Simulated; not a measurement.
# Simulated STM of Ta(321), part 2 of 3

Wanted: filled- and empty-state images of Ta(321).

Plane-wave DFT, PBE, built-in PAW (the session's first sound run).

So far, work function, upper face (eV): step 2 (relaxing the slab) 4.14.

### 3. Images and spectra

This step: plane-wave DFT, PBE, built-in PAW; Tersoff-Hamann images.

In the Tersoff-Hamann model the current follows the density of the states between the Fermi level and the bias, at the tip's place. That density is a faint tail, so the mesh is dense, empty bands are added and converged tightly, and narrow windows give the spectrum.

The input, input.yaml:

```yaml
crystal:
  lattice:
    - [2.86654409, 0.0, 0.0]
    - [-0.9555147, 7.15041724, 0.0]
    - [0.0, 0.0, 25.8463471073]
  atoms:
    - { symbol: Ta, position: [0.64285714, 0.92857143, 0.3288665886] }
    - { symbol: Ta, position: [0.85714286, 0.57142857, 0.3630932709] }
    - { symbol: Ta, position: [0.07142857, 0.21428571, 0.3973199531] }
    - { symbol: Ta, position: [0.2859932277, 0.8565359431, 0.4277280313] }
    - { symbol: Ta, position: [0.4987184955, 0.4992232612, 0.4630137909] }
    - { symbol: Ta, position: [0.7085728389, 0.1393064136, 0.498406407] }
    - { symbol: Ta, position: [0.9358155013, 0.7859803832, 0.5324936175] }
    - { symbol: Ta, position: [0.153563402, 0.4281075995, 0.565080754] }
    - { symbol: Ta, position: [0.3506481649, 0.0688367415, 0.6020858624] }
    - { symbol: Ta, position: [0.5732504928, 0.7045013813, 0.6334468183] }
    - { symbol: Ta, position: [0.8190890157, 0.3629162774, 0.6617071066] }
kpoints:
  mp_grid: { grid: [22, 8, 1] }
hamiltonian:
  xc: pbe
scf:
  occupations: { method: fermi_dirac, width: 0.05 }
  convergence: { dr2_threshold: 1.0e-09 }
  n_extra_bands: 23
efield:
  axis: 3
  dipole_correction: true
  ramp_position: 0.97
  ramp_width: 0.06
output:
  band_densities:
    - { e_range: [-0.2, 0] }
    - { e_range: [-0.7, 0] }
    - { e_range: [-1.5, 0] }
    - { e_range: [0, 0.2] }
    - { e_range: [0, 0.7] }
    - { e_range: [0, 1.5] }
    - { e_range: [-2.0, -1.8] }
    - { e_range: [-1.8, -1.6] }
    - { e_range: [-1.6, -1.4] }
    - { e_range: [-1.4, -1.2] }
    - { e_range: [-1.2, -1.0] }
    - { e_range: [-1.0, -0.8] }
    - { e_range: [-0.8, -0.6] }
    - { e_range: [-0.6, -0.4] }
    - { e_range: [-0.4, -0.2] }
    - { e_range: [0.2, 0.4] }
    - { e_range: [0.4, 0.6] }
    - { e_range: [0.6, 0.8] }
    - { e_range: [0.8, 1.0] }
    - { e_range: [1.0, 1.2] }
    - { e_range: [1.2, 1.4] }
    - { e_range: [1.4, 1.6] }
    - { e_range: [1.6, 1.8] }
    - { e_range: [1.8, 2.0] }
  band_residual_tolerance: 0.0001
  dos: { projected: true, e_range: [-5, 4] }
  write_potential: true
  write_density: true
  volumetric_format: npy
```

Started as:

```sh
$ dft run input.yaml --threads 4 --pin off --max-ram 6144MiB --backend cpu --events-out ev --progress --plain --runs-dir out
```

Numbers of over 12 decimals in the logs are rounded to 6 here.

The log of the run:

```text
[...]
Crystal: 11 atoms, lattice volume = 529.772 Å³
Basis set: ecut = 420 eV, 10349 PW (Γ)
Bands: 95, of which v1, the nominal top of the filled ones, is band 72 counted from 1 (71 counted from 0)
Symmetry: 1 space group operations
[...]
k-points: 90 of 176 (time reversal used)
[...]
SCF iter   1: F=—  HF=-109248.123698 eV  |F-HF|=—  |Δ(HF+E_count)|=         —  Δρ=6.14e-3  dr2=4.14e0  ethr=1.77e-3  p=-0.016 e·Å  D=-5.48e-3 V/Å  ΔV_dip=0.14 eV  dr2_dipole=4.06e-2  V_vac-E_F(+/−)=4.64/4.50 eV  ⟨swp⟩=9.0  Hψ=40160  notcnv=0  defer=532
[...]
SCF iter  10: F=-109247.989809 eV  HF=-109247.989809 eV  |F-HF|=1.31e-10  |Δ(HF+E_count)|=   2.47e-9  Δρ=2.16e-7  dr2=5.49e-10  ethr=1.00e-12  p=-0.012 e·Å  D=-4.22e-3 V/Å  ΔV_dip=0.11 eV  dr2_dipole=4.71e-12  V_vac-E_F(+/−)=4.13/4.02 eV  ⟨swp⟩=19.1  Hψ=47033  notcnv=0
SCF 1 converged in 10 iterations: F = -109247.989809 eV  dr2 = 5.49e-10
[...]
SCF converged after 10 iterations
Free energy (F): -109247.989809 eV
[...]
Internal energy: -109247.870070 eV  (E = F + TS)
E sigma→0 (E₀):  -109247.929940 eV
Entropy (-TS):   -0.119739 eV (-10.885 meV/atom)
Fermi energy:    4.579690 eV
Dipole field:    D = -0.004221 V/Å  (p = -0.012358 e·Å, saw-weighted, corrected)
Work function:   Φ+ = 4.1298 eV   Φ− = 4.0207 eV
[...]
--- Band table (eV; the first three rows and the last of 90) ---
  k-point 0: bands = [... 68 lower, 4.2220, 4.4236, 4.4436, 4.5874, 4.6374, 4.9392, 5.0708, 5.1336, ... 19 higher]
  k-point 1: bands = [... 68 lower, 4.2136, 4.3845, 4.4915, 4.6038, 4.7260, 4.9159, 4.9855, 5.0684, ... 19 higher]
  k-point 2: bands = [... 68 lower, 4.2678, 4.3203, 4.4941, 4.6365, 4.7797, 4.8885, 4.9179, 5.0426, ... 19 higher]
  k-point 89: bands = [... 68 lower, 4.2215, 4.2354, 4.6839, 4.8279, 4.9874, 5.0447, 5.5662, 5.7064, ... 19 higher]
--- Band densities, each state counted as filled ---
  window                                       electrons  max residual (eV)  cut levels
  e_range: [-0.2, 0]                            3.068182             5.6e-6           0
  e_range: [-0.7, 0]                           11.420455             5.6e-6           0
  e_range: [-1.5, 0]                           25.840909             5.6e-6           0
  e_range: [0, 0.2]                             2.738636             1.5e-5           0
  e_range: [0, 0.7]                             8.420455             3.3e-5           0
  e_range: [0, 1.5]                            14.761364             3.5e-5           0
  e_range: [-2, -1.8]                           0.965909             3.0e-6           0
  e_range: [-1.8, -1.6]                         2.465909             2.9e-6           0
  e_range: [-1.6, -1.4]                         4.590909             2.8e-6           0
  e_range: [-1.4, -1.2]                         3.886364             2.6e-6           0
  e_range: [-1.2, -1]                           3.522727             2.8e-6           0
  e_range: [-1, -0.8]                           3.227273             2.8e-6           0
  e_range: [-0.8, -0.6]                         2.954545             3.0e-6           0
  e_range: [-0.6, -0.4]                         3.522727             2.9e-6           0
  e_range: [-0.4, -0.2]                         3.375000             2.9e-6           0
  e_range: [0.2, 0.4]                           2.818182             1.5e-5           0
  e_range: [0.4, 0.6]                           2.090909             3.3e-5           0
  e_range: [0.6, 0.8]                           1.659091             3.4e-5           0
  e_range: [0.8, 1]                             1.522727             3.5e-5           0
  e_range: [1, 1.2]                             1.568182             3.5e-5           0
  e_range: [1.2, 1.4]                           1.693182             3.5e-5           0
  e_range: [1.4, 1.6]                           1.386364             3.2e-5           0
  e_range: [1.6, 1.8]                           1.511364             3.3e-5           0
  e_range: [1.8, 2]                             1.511364             3.4e-5           0
```

Elapsed: 2.1 min, on 4 threads of Intel Xeon Platinum 8488C (Sapphire Rapids), shared host; peak memory 4.6 GiB.

Numbers from this step:

```yaml
energy_at_zero_smearing: -109247.9299 eV
work_function_upper_face: 4.130 eV
work_function_lower_face: 4.021 eV
dipole_along_the_normal: -0.01236 e·Å
decay_constant_at_minus_0p2_v: 1.067 Å⁻¹
decay_constant_at_minus_0p7_v: 1.098 Å⁻¹
decay_constant_at_minus_1p5_v: 1.126 Å⁻¹
decay_constant_at_plus_0p2_v: 1.045 Å⁻¹
decay_constant_at_plus_0p7_v: 1.010 Å⁻¹
decay_constant_at_plus_1p5_v: 0.9415 Å⁻¹
step_between_the_vacuum_levels: 0.1091 eV
```

Tip height over the top atom over a1 and a2. Constant current at the density 1.092e-04 e/Å^3, sample bias +0.7 V.

Ten even steps from '_' (3.30 Å) to '@' (4.31 Å):
```
________________________________________
________________________________________
________________________________________
........................................
::::::::::::::::::::::::::::::::::::::::
----------------------------------------
========================================
++++++++++++++++++++++++++++++++++++++++
****************************************
########################################
%%%%%%%%%%%%%%%%%%%%%%%%%%%%%%%%%%%%%%%%
%%%%%%%%%%%%%%%%%%@@@@%%%%%%%%%%%%%%%%%%
@@@@@@@@@@@@@@@@@@@@@@@@@@@@@@@@@@@@@@@@
@@@@@@@@@@@@@@@@@@@@@@@@@@@@@@@@@@@@@@@@
@@@@@@@@@@@@@@@@@@@@@@@@@@@@@@@@@@@@@@@@
@@@@@@@@@@@@@@@@@@@@@@@@@@@@@@@@@@@@@@@@
@@@@@@@@@@@@@@@@@@@@@@@@@@@@@@@@@@@@@@@@
@@@@@@@@@@@@@@@@@@@@@@@@@@@@@@@@@@@@@@@@
%%%%%%%%%%%%%%%%%%%%%%%%%%%%%%%%%%%%%%%%
########################################
****************************************
++++++++++++++++++++++++++++++++++++++++
--------==========----------------------
::::::::::::::::::::::::::::::::::::::::
............................________....
```
Columns: a1 from 0 to 0.95; rows upwards: a2 from 0 to 0.96.

Tip height over the top atom over a1 and a2. Constant current at the density 3.171e-04 e/Å^3, sample bias +1.5 V.

Values in Å, 12 rows by 16 columns, each cell a mean:
```
3.18 3.18 3.19 3.19 3.19 3.19 3.19 3.19 3.19 3.18 3.18 3.18 3.17 3.17 3.17 3.18
3.21 3.21 3.21 3.21 3.22 3.22 3.22 3.22 3.21 3.21 3.21 3.21 3.21 3.21 3.21 3.21
3.43 3.43 3.43 3.43 3.43 3.43 3.43 3.43 3.43 3.43 3.43 3.43 3.43 3.43 3.43 3.43
3.69 3.69 3.69 3.69 3.69 3.69 3.69 3.70 3.70 3.70 3.70 3.69 3.69 3.69 3.69 3.69
3.94 3.94 3.94 3.94 3.94 3.95 3.95 3.95 3.95 3.95 3.95 3.94 3.94 3.94 3.94 3.94
4.15 4.15 4.15 4.15 4.15 4.16 4.16 4.16 4.16 4.16 4.15 4.15 4.15 4.15 4.15 4.15
4.29 4.29 4.29 4.29 4.29 4.30 4.30 4.30 4.29 4.29 4.29 4.29 4.29 4.29 4.29 4.29
4.34 4.34 4.34 4.34 4.35 4.35 4.35 4.35 4.35 4.34 4.34 4.34 4.34 4.34 4.34 4.34
4.30 4.30 4.30 4.30 4.31 4.31 4.31 4.31 4.30 4.30 4.30 4.30 4.30 4.30 4.30 4.30
4.15 4.16 4.16 4.16 4.16 4.16 4.16 4.16 4.16 4.15 4.15 4.15 4.15 4.15 4.15 4.15
3.89 3.89 3.89 3.90 3.90 3.90 3.90 3.89 3.89 3.89 3.89 3.88 3.88 3.88 3.88 3.89
3.51 3.51 3.51 3.52 3.52 3.52 3.52 3.51 3.51 3.51 3.50 3.50 3.50 3.50 3.50 3.50
```
Columns: a1 from 0 to 0.95; rows upwards: a2 from 0 to 0.96.

Tip height over the top atom over a1 and a2. Constant current at the density 5.158e-05 e/Å^3, sample bias -0.7 V.

Ten even steps from '0' (3.42 Å) to '9' (4.28 Å):
```
00000000000000000000
00000000000000000000
00000000000000000000
00000000000000000000
11111111111111111111
22222222222222222222
33333333333333333333
44444444444444444444
55555666666555555555
66667777777766666666
77777777777777777777
88888888888888888888
99999999999999999999
99999999999999999999
99999999999999999999
99999999999999999999
99999999999999999999
99999999999999999999
88888888888888888888
77777777777777777777
66666666666666666666
55555555555555555555
44444444444444333444
22222222222222222222
11111111111111111111
```
Columns: a1 from 0 to 0.95; rows upwards: a2 from 0 to 0.96.

Tip height over the top atom over a1 and a2. Constant current at the density 2.055e-03 e/Å^3, sample bias -1.5 V.

Ten even steps from '_' (1.92 Å) to '@' (2.81 Å):
```
________________________________________
________________________________________
________________________________________
........................................
::::::::::::::::::::::::::::::::::::::::
----------------------------------------
========================================
++++++++++++++++++++++++++++++++++++++++
****************************************
########################################
%%%%%%%%%%%%%%%%%%%%%%%%%%%%%%%%######%%
%%%%%%%%%%%%%%%%%%%%%%%%%%%%%%%%%%%%%%%%
@@@@@@@@@@@@@@@@@@@@@@@@@@@@@@@@@@@@@@@@
@@@@@@@@@@@@@@@@@@@@@@@@@@@@@@@@@@@@@@@@
@@@@@@@@@@@@@@@@@@@@@@@@@@@@@@@@@@@@@@@@
@@@@@@@@@@@@@@@@@@@@@@@@@@@@@@@@@@@@@@@@
@@@@@@@@@@@@@@@@@@@@@@@@@@@@@@@@@@@@@@@@
%%%%%%%%%%%%%%@@@@@@@@@@@@@@@@@@%%%%%%%%
##########%%%%%%%%%%%%%%%%%%%%%%%%######
****************************************
++++++++++++++++++++++++++++++++++++++++
----------------------------------------
::::::::::::::::::::::::::::::::::::::::
........................................
________________________________________
```
Columns: a1 from 0 to 0.95; rows upwards: a2 from 0 to 0.96.

Density over a1 and a2. Constant height 4 Å over the top atom, sample bias -0.7 V.

Ten even steps from '_' (1.69 × 1e-5 e/Å³) to '@' (9.93 × 1e-5 e/Å³):
```
________________________________________
________________________________________
________________________________________
________________________________________
________________________________________
______..............____________________
........................................
::::::::::::::::::::::::::::::::::::::::
----------------------------------------
========================================
++++++++++++++++++++++++++++++++++++++++
******####################**************
%%%%%%%%%%%%%%%%%%%%%%%%%%%%%%%%%%%%%%%%
@@@@@@@@@@@@@@@@@@@@@@@@@@@@@@@@@@@@@@@@
@@@@@@@@@@@@@@@@@@@@@@@@@@@@@@@@@@@@@@@@
@@@@@@@@@@@@@@@@@@@@@@@@@@@@@@@@@@@@@@@@
@@@@@@@@@@@@@@@@@@@@@@@@@@@@@@@@@@@@@@@@
%%%%%%%%%%%%%%%%%%%%%%%%%%%%%%%%%%%%%%%%
########################################
++++++++++++++++++++++++++++++++++++++++
========================================
::::::--------------::::::::::::::::::::
........................................
........................................
________________________________________
```
Columns: a1 from 0 to 0.95; rows upwards: a2 from 0 to 0.96.

The local density of states 4 A over the top atom by energy, zero at the Fermi level; values in e/(Å³ eV):

| energy (eV) | mean over the cell | over Ta (atom 11) |
| --- | --- | --- |
| -1.90 | 3.6e-6 | 6.2e-6 |
| -1.70 | 7.5e-6 | 1.0e-5 |
| -1.50 | 1.5e-5 | 1.6e-5 |
| -1.30 | 2.3e-5 | 2.2e-5 |
| -1.10 | 2.9e-5 | 3.2e-5 |
| -0.90 | 3.3e-5 | 4.1e-5 |
| -0.70 | 4.9e-5 | 8.3e-5 |
| -0.50 | 5.8e-5 | 1.1e-4 |
| -0.30 | 7.3e-5 | 1.3e-4 |
| -0.10 | 1.0e-4 | 2.0e-4 |
| 0.10 | 1.3e-4 | 2.5e-4 |
| 0.30 | 1.9e-4 | 3.6e-4 |
| 0.50 | 1.8e-4 | 3.6e-4 |
| 0.70 | 1.2e-4 | 2.0e-4 |
| 0.90 | 1.9e-4 | 3.9e-4 |
| 1.10 | 1.8e-4 | 3.4e-4 |
| 1.30 | 4.4e-4 | 9.3e-4 |
| 1.50 | 2.2e-4 | 4.6e-4 |
| 1.70 | 1.8e-4 | 3.4e-4 |
| 1.90 | 1.8e-4 | 3.3e-4 |

States from 0 to 0.2 eV. The planar mean of the window's density by height over the top atom:

| height over the top atom (Å) | planar mean of the window's density (e/Å³) |
| --- | --- |
| 1.50 | 0.00310 |
| 1.75 | 0.00208 |
| 2.00 | 0.00135 |
| 2.25 | 8.6e-4 |
| 2.50 | 5.3e-4 |
| 2.75 | 3.3e-4 |
| 3.00 | 2.0e-4 |
| 3.25 | 1.2e-4 |
| 3.50 | 7.3e-5 |
| 3.75 | 4.3e-5 |
| 4.00 | 2.6e-5 |
| 4.25 | 1.5e-5 |
| 4.50 | 8.9e-6 |
| 4.75 | 5.2e-6 |
| 5.00 | 3.1e-6 |
| 5.25 | 1.8e-6 |
| 5.50 | 1.0e-6 |
| 5.75 | 6.0e-7 |
| 6.00 | 3.5e-7 |
| 6.25 | 2.0e-7 |
| 6.50 | 1.2e-7 |
| 6.75 | 6.9e-8 |
| 7.00 | 4.0e-8 |

Projected DOS per atom over height of the atomic layer and energy from the Fermi level. Layers: Ta Ta Ta Ta Ta Ta Ta Ta Ta Ta Ta from below.

Ten even steps from '_' (0.21 states/eV) to '@' (1.95 states/eV), each cell a mean:
```
****==**======++==++**
**++==++==========++**
**++------::------++++
++==::::....::::::==++
----::..........::----
----::..........::----
++--::........__::--==
**==--..::::::..--==++
@@**++----++==--++**@@
@@##**==++++++==**##%%
@@####++******++####%%
%%%%##++++++****##%%##
@@@@@@@@@@@@@@%%@@%%%%
++==++======++==++==**
::::..............::::
::----::::::::::------
::--==++======++------
::--==++======++==----
....::--::::::--..::..
....::----------::....
__________..__________
______________________
```
Columns: height of the atomic layer (Å) from 8.5 to 17.1 (not evenly spaced); rows upwards: energy from the Fermi level (eV) from -4.97 to 3.43.

Band density in the cb plane at fractional x = 0.643, with atoms of Ta within 0.2 Å of it.

Ten steps, logarithmic in the rise over the least value, from '0' (0.000 Å⁻³) to '9' (0.053 Å⁻³), each cell a mean:
```
23568998887655666677766555777654321100000000
23568988997667776667766555677764321100000000
23456899887667876666776655678765421100000000
12345789875556766555788766789876432100000000
12345688865455666666887777888996432110000000
12345677775555566667776667888886532210000000
11234567777666566677765567789986543210000000
01234556899876667887665556678987653211000000
01123457898777788987666555667887654321000000
00122457876666788866666665566788654321100000
00112356776666668876666765566798765432100000
00012345677655557877666665678898876532100000
00012345667665556777666655678898886532100000
00112334567776666787766655667887776532100000
00112345567777667798776655567776655421100000
01223445667776777888887765677765443321000000
12234566666656678888987777777665432211000000
12345688766555667898877778876654322110000000
23457899876555566788766667777654321100000000
```
Columns run along c (16.0 Å, from fractional 0.24 to 0.86 of the cell), rows up along b (7.2 Å). Atoms in or near the plane, at fractional coordinates: Ta at (0.33, 0.93), Ta at (0.50, 0.14), Ta at (0.63, 0.70).

Band density in the cb plane at fractional x = 0.643, with atoms of Ta within 0.2 Å of it.

Values in Å⁻³, 10 rows by 16 columns, each cell a mean:
```
0.01 0.08 0.12 0.11 0.04 0.05 0.05 0.05 0.03 0.04 0.04 0.01 0.00 0.00 0.00 0.00
0.01 0.04 0.11 0.07 0.04 0.06 0.04 0.06 0.05 0.05 0.07 0.02 0.00 0.00 0.00 0.00
0.00 0.02 0.06 0.04 0.02 0.04 0.04 0.07 0.05 0.09 0.10 0.05 0.01 0.00 0.00 0.00
0.00 0.01 0.04 0.08 0.04 0.04 0.06 0.05 0.03 0.06 0.11 0.05 0.01 0.00 0.00 0.00
0.00 0.01 0.04 0.11 0.07 0.09 0.09 0.04 0.03 0.03 0.06 0.05 0.01 0.00 0.00 0.00
0.00 0.00 0.02 0.05 0.04 0.06 0.07 0.05 0.05 0.03 0.06 0.08 0.03 0.00 0.00 0.00
0.00 0.00 0.01 0.03 0.04 0.03 0.06 0.05 0.04 0.04 0.09 0.11 0.04 0.01 0.00 0.00
0.00 0.00 0.01 0.03 0.06 0.04 0.08 0.07 0.04 0.03 0.07 0.05 0.02 0.00 0.00 0.00
0.00 0.01 0.03 0.04 0.04 0.04 0.09 0.09 0.05 0.06 0.05 0.02 0.01 0.00 0.00 0.00
0.00 0.03 0.11 0.06 0.03 0.04 0.09 0.07 0.05 0.08 0.04 0.01 0.00 0.00 0.00 0.00
```
Columns run along c (16.0 Å, from fractional 0.24 to 0.86 of the cell), rows up along b (7.2 Å). Atoms in or near the plane, at fractional coordinates: Ta at (0.33, 0.93), Ta at (0.50, 0.14), Ta at (0.63, 0.70).

[end of part 2 of 3]

[Logs are printed without paths, hosts, clocks, repeated set-up lines and the standing remarks that a program may print on its own settings, such as how far it seeks lower states.]

[Hosts, paths, dates, database ids (printed as entryN), source tags and the programs' standing remarks are cut or masked in the printed files.]
